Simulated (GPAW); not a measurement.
# Work function of 2H-WSTe monolayer at several levels, part 2 of 2

How far do functional and basis move the work function of 2H-WSTe monolayer? Where a layer proves gapped, the work function hangs on where the smearing puts the Fermi level, and the band edges take its place.

GPAW 26.7.0; GPAW, PAW setups; layer in a repeated cell with vacuum, relaxation of atoms and in-plane cell (the session's first sound run).

So far, upper work function (eV): step 3 (the slab's potential, PBE, GPAW) 5.11; step 5 (self-consistent run: xc = "RPBE") 5.02; step 6 (self-consistent run: xc = "revPBE") 5.01; step 7 (OptPBE vdW: xc = "optPBE-vdW", GPAW, PAW setups, GPAW) 5.36; step 8 (self-consistent run: xc = "vdW-DF2", GPAW, PAW setups, GPAW) 5.50.

## (9) Real-space grid: mode = "fd"

Level of this step: GPAW, PAW setups; slab in vacuum (GPAW).

A real-space grid is a second complete basis, so it checks the plane-wave result.

The input, run.py:

```python
import json
import numpy as np
from ase import Atoms
from gpaw import GPAW

slab = Atoms(
    ['Te', 'W', 'S'],
    positions=[
        [-0.00000, 1.94113, 8.00000],
        [-0.00000, 0.00000, 9.90808],
        [-0.00000, 1.94113, 11.39144]],
    cell=[[3.36215, -0.0, 0.0], [-1.68107, 2.91171, 0.0], [0.0, 0.0, 19.3914]],
    pbc=[True, True, False])

slab.calc = GPAW(mode='fd', h=0.18, xc='PBE', kpts={'size': (9, 9, 1), 'gamma': True},
                 occupations={'name': 'fermi-dirac', 'width': 0.05}, nbands='160%',
                 convergence={'density': 1e-05}, maxiter=200,
                 poissonsolver={'dipolelayer': 'xy'},
                 symmetry={'tolerance': 1e-3}, txt='slab.txt')
result = {}
energy = slab.get_potential_energy()
fermi = slab.calc.get_fermi_level()
v = slab.calc.get_electrostatic_potential().mean((0, 1)) - fermi
n = slab.calc.get_pseudo_density().mean((0, 1))
L = slab.cell[2, 2]
z = np.arange(len(v)) * L / len(v)
low, high = slab.positions[:, 2].min(), slab.positions[:, 2].max()
below, above = np.interp([low - 5.8, high + 5.8], z, v)
slopes = [np.interp(x, z, np.gradient(v, z)) for x in (low - 5.8, high + 5.8)]
eps = np.array([[slab.calc.get_eigenvalues(k, s) for k in range(len(slab.calc.get_ibz_k_points()))]
                for s in range(slab.calc.get_number_of_spins())]) - fermi
top, bottom = eps[eps < 0].max(), eps[eps > 0].min()
dipole = slab.get_dipole_moment()[2]
print(f'energy {energy:.4f} eV, Fermi level {fermi:.4f} eV, dipole {dipole:.5f} e A')
print(f'potential 5.8 A off the faces, from the Fermi level: lower {below:.4f} eV, upper {above:.4f} eV')
print(f'slope of the potential there: lower {slopes[0]:.5f}, upper {slopes[1]:.5f} eV/A')
print(f'nearest levels on the mesh: {top:.4f} and {bottom:.4f} eV')
print('magnetic moment', round(slab.get_magnetic_moment(), 3))
result.update(energy=energy, fermi=fermi, dipole=dipole, below=below, above=above, slopes=slopes, edges=[top, bottom],
              z=z.tolist(), v=v.tolist(), n=n.tolist(), positions=slab.positions.tolist(),
              forces=slab.get_forces(apply_constraint=False).tolist(), moments=slab.get_magnetic_moments().tolist())
json.dump(result, open('result.json', 'w'))
```

Run with:

```
$ OMP_NUM_THREADS=1 OPENBLAS_NUM_THREADS=1 python run.py
```

The log of the run:

```text
energy -19.9939 eV, Fermi level -4.4064 eV, dipole -0.07581 e A
potential 5.8 A off the faces, from the Fermi level: lower 3.7057 eV, upper 5.1071 eV
slope of the potential there: lower -0.00002, upper 0.00001 eV/A
nearest levels on the mesh: -0.6078 and 0.6369 eV
magnetic moment 0.0
```

The job ended after 47 s (1 thread of Arm Neoverse V2, shared host; peak memory 0.37 GiB).

Numbers from this step:

```
dipole along the normal                    : -0.07581 e·Å
levels nearest the Fermi level on the mesh : -0.6078, 0.6369 eV from the Fermi level
upper work function                        : 5.107 eV
lower work function                        : 3.706 eV
upper ionisation energy                    : 5.715 eV
```

The highest filled level lies 0.608 eV under the Fermi level, so the ionisation energy from the upper face is 5.107 + 0.608 = 5.715 eV, against 5.715 eV in the base run.

## (10) Atomic orbitals: mode = "lcao"

Atom-centred orbitals end a few angstrom from the surface, which tests how much the density's tail matters.

Changes to run.py since step 9:

```diff
@@ -14,4 +14,4 @@
 
-slab.calc = GPAW(mode='fd', h=0.18, xc='PBE', kpts={'size': (9, 9, 1), 'gamma': True},
-                 occupations={'name': 'fermi-dirac', 'width': 0.05}, nbands='160%',
+slab.calc = GPAW(mode='lcao', basis='dzp', h=0.18, xc='PBE', kpts={'size': (9, 9, 1), 'gamma': True},
+                 occupations={'name': 'fermi-dirac', 'width': 0.05}, nbands='120%',
                  convergence={'density': 1e-05}, maxiter=200,
```

The log of the run:

```text
energy -18.9651 eV, Fermi level -4.2950 eV, dipole -0.08550 e A
potential 5.8 A off the faces, from the Fermi level: lower 3.5047 eV, upper 5.0852 eV
slope of the potential there: lower 0.00000, upper 0.00000 eV/A
nearest levels on the mesh: -0.5694 and 0.6045 eV
magnetic moment 0.0
```

The job ended after 41 s (1 thread; peak memory 0.26 GiB).

This step gave:

```
dipole along the normal                    : -0.08550 e·Å
levels nearest the Fermi level on the mesh : -0.5694, 0.6045 eV from the Fermi level
upper work function                        : 5.085 eV
lower work function                        : 3.505 eV
upper ionisation energy                    : 5.655 eV
```

The highest filled level lies 0.569 eV under the Fermi level, so the ionisation energy from the upper face is 5.085 + 0.569 = 5.655 eV, against 5.715 eV in the base run.

## (11) Cost and result by level

Times are for 1 thread of Arm Neoverse V2, shared host. Results by setting:

| no. | run | upper ionisation energy (eV) | time | memory (GiB) |
| --- | --- | --- | --- | --- |
| 1 | pw | 5.715 | 15 s | 0.18 |
| 2 | LDA | 5.944 | 14 s | 0.18 |
| 3 | RPBE | 5.633 | 15 s | 0.18 |
| 4 | revPBE | 5.621 | 15 s | 0.18 |
| 5 | optPBE vdW | 5.972 | 22 s | 0.31 |
| 6 | vdW DF2 | 6.124 | 22 s | 0.31 |
| 7 | fd | 5.715 | 47 s | 0.37 |
| 8 | lcao | 5.655 | 41 s | 0.26 |

## (12) Side by side

Results and costs are gathered.

This step: comparison of work functions, dipole and cost (GPAW 26.7.0).

Ladder, by row:

| step | code | work function, upper (eV) | work function, lower (eV) | dipole (e Å) | wall time (s) | peak memory (GiB) | threads |
| --- | --- | --- | --- | --- | --- | --- | --- |
| pw | GPAW | 5.107 | 3.704 | -0.07619 | 14.64 | 0.18 | 1 |
| LDA | GPAW | 5.35 | 3.991 | -0.0738 | 13.53 | 0.18 | 1 |
| RPBE | GPAW | 5.019 | 3.592 | -0.07743 | 15.23 | 0.18 | 1 |
| revPBE | GPAW | 5.011 | 3.596 | -0.07679 | 15.21 | 0.18 | 1 |
| optPBE-vdW | GPAW | 5.358 | 3.917 | -0.0782 | 22.18 | 0.31 | 1 |
| vdW-DF2 | GPAW | 5.496 | 4.011 | -0.08058 | 22.04 | 0.31 | 1 |
| fd | GPAW | 5.107 | 3.706 | -0.07581 | 47.36 | 0.37 | 1 |
| lcao | GPAW | 5.085 | 3.505 | -0.0855 | 40.53 | 0.26 | 1 |

## (13) Summary of results

```json
{"work function, upper and lower face (Fermi level placed in the gap by the smearing)": "5.107 and 3.704 eV", "ionisation energy from the upper face (highest filled level on the mesh)": "5.72 eV", "electron affinity from the upper face (lowest empty Kohn-Sham level on the mesh)": "4.47 eV", "dipole along the normal": "-0.0762 e Å"}
```

In words: With plane waves and PBE the ionisation energy from the upper face is 5.72 eV and the Kohn-Sham electron affinity 4.47 eV. The two faces differ by 1.4 eV, the step that the slab's dipole makes (e p/(ε0 A) gives 1.4 eV), so the dipole layer is needed. The levels nearest the Fermi level on the mesh lie 1.25 eV apart, so the slab is gapped there: the smearing puts the Fermi level inside the gap, and from either face the ionisation energy is the work function plus 0.61 eV. Both are Kohn-Sham levels on the mesh, and semilocal gaps are too small, so the affinity tends to come out too large and the ionisation energy too small. Work functions of a gapped slab move with the place of the Fermi level in the gap; over the runs without a planted fault the highest filled level on the mesh lies 5.62 (revPBE) to 6.12 eV (vdW-DF2) under the upper vacuum level. With elements this heavy, spin-orbit coupling can move band edges by tenths of an eV. The relaxation of atoms and cell ran in a fully periodic cell without the dipole layer, so the atoms of this polar layer felt a small spurious field. The layer's cell and atoms come from the relaxation; spin-orbit coupling and temperature are left out.

[Logs are printed without paths, hosts, clocks, repeated set-up lines and the standing remarks that a program may print on its own settings, such as how far it seeks lower states.]

[Hosts, paths, dates, database ids (printed as entryN), source tags and the programs' standing remarks are cut or masked in the printed files.]
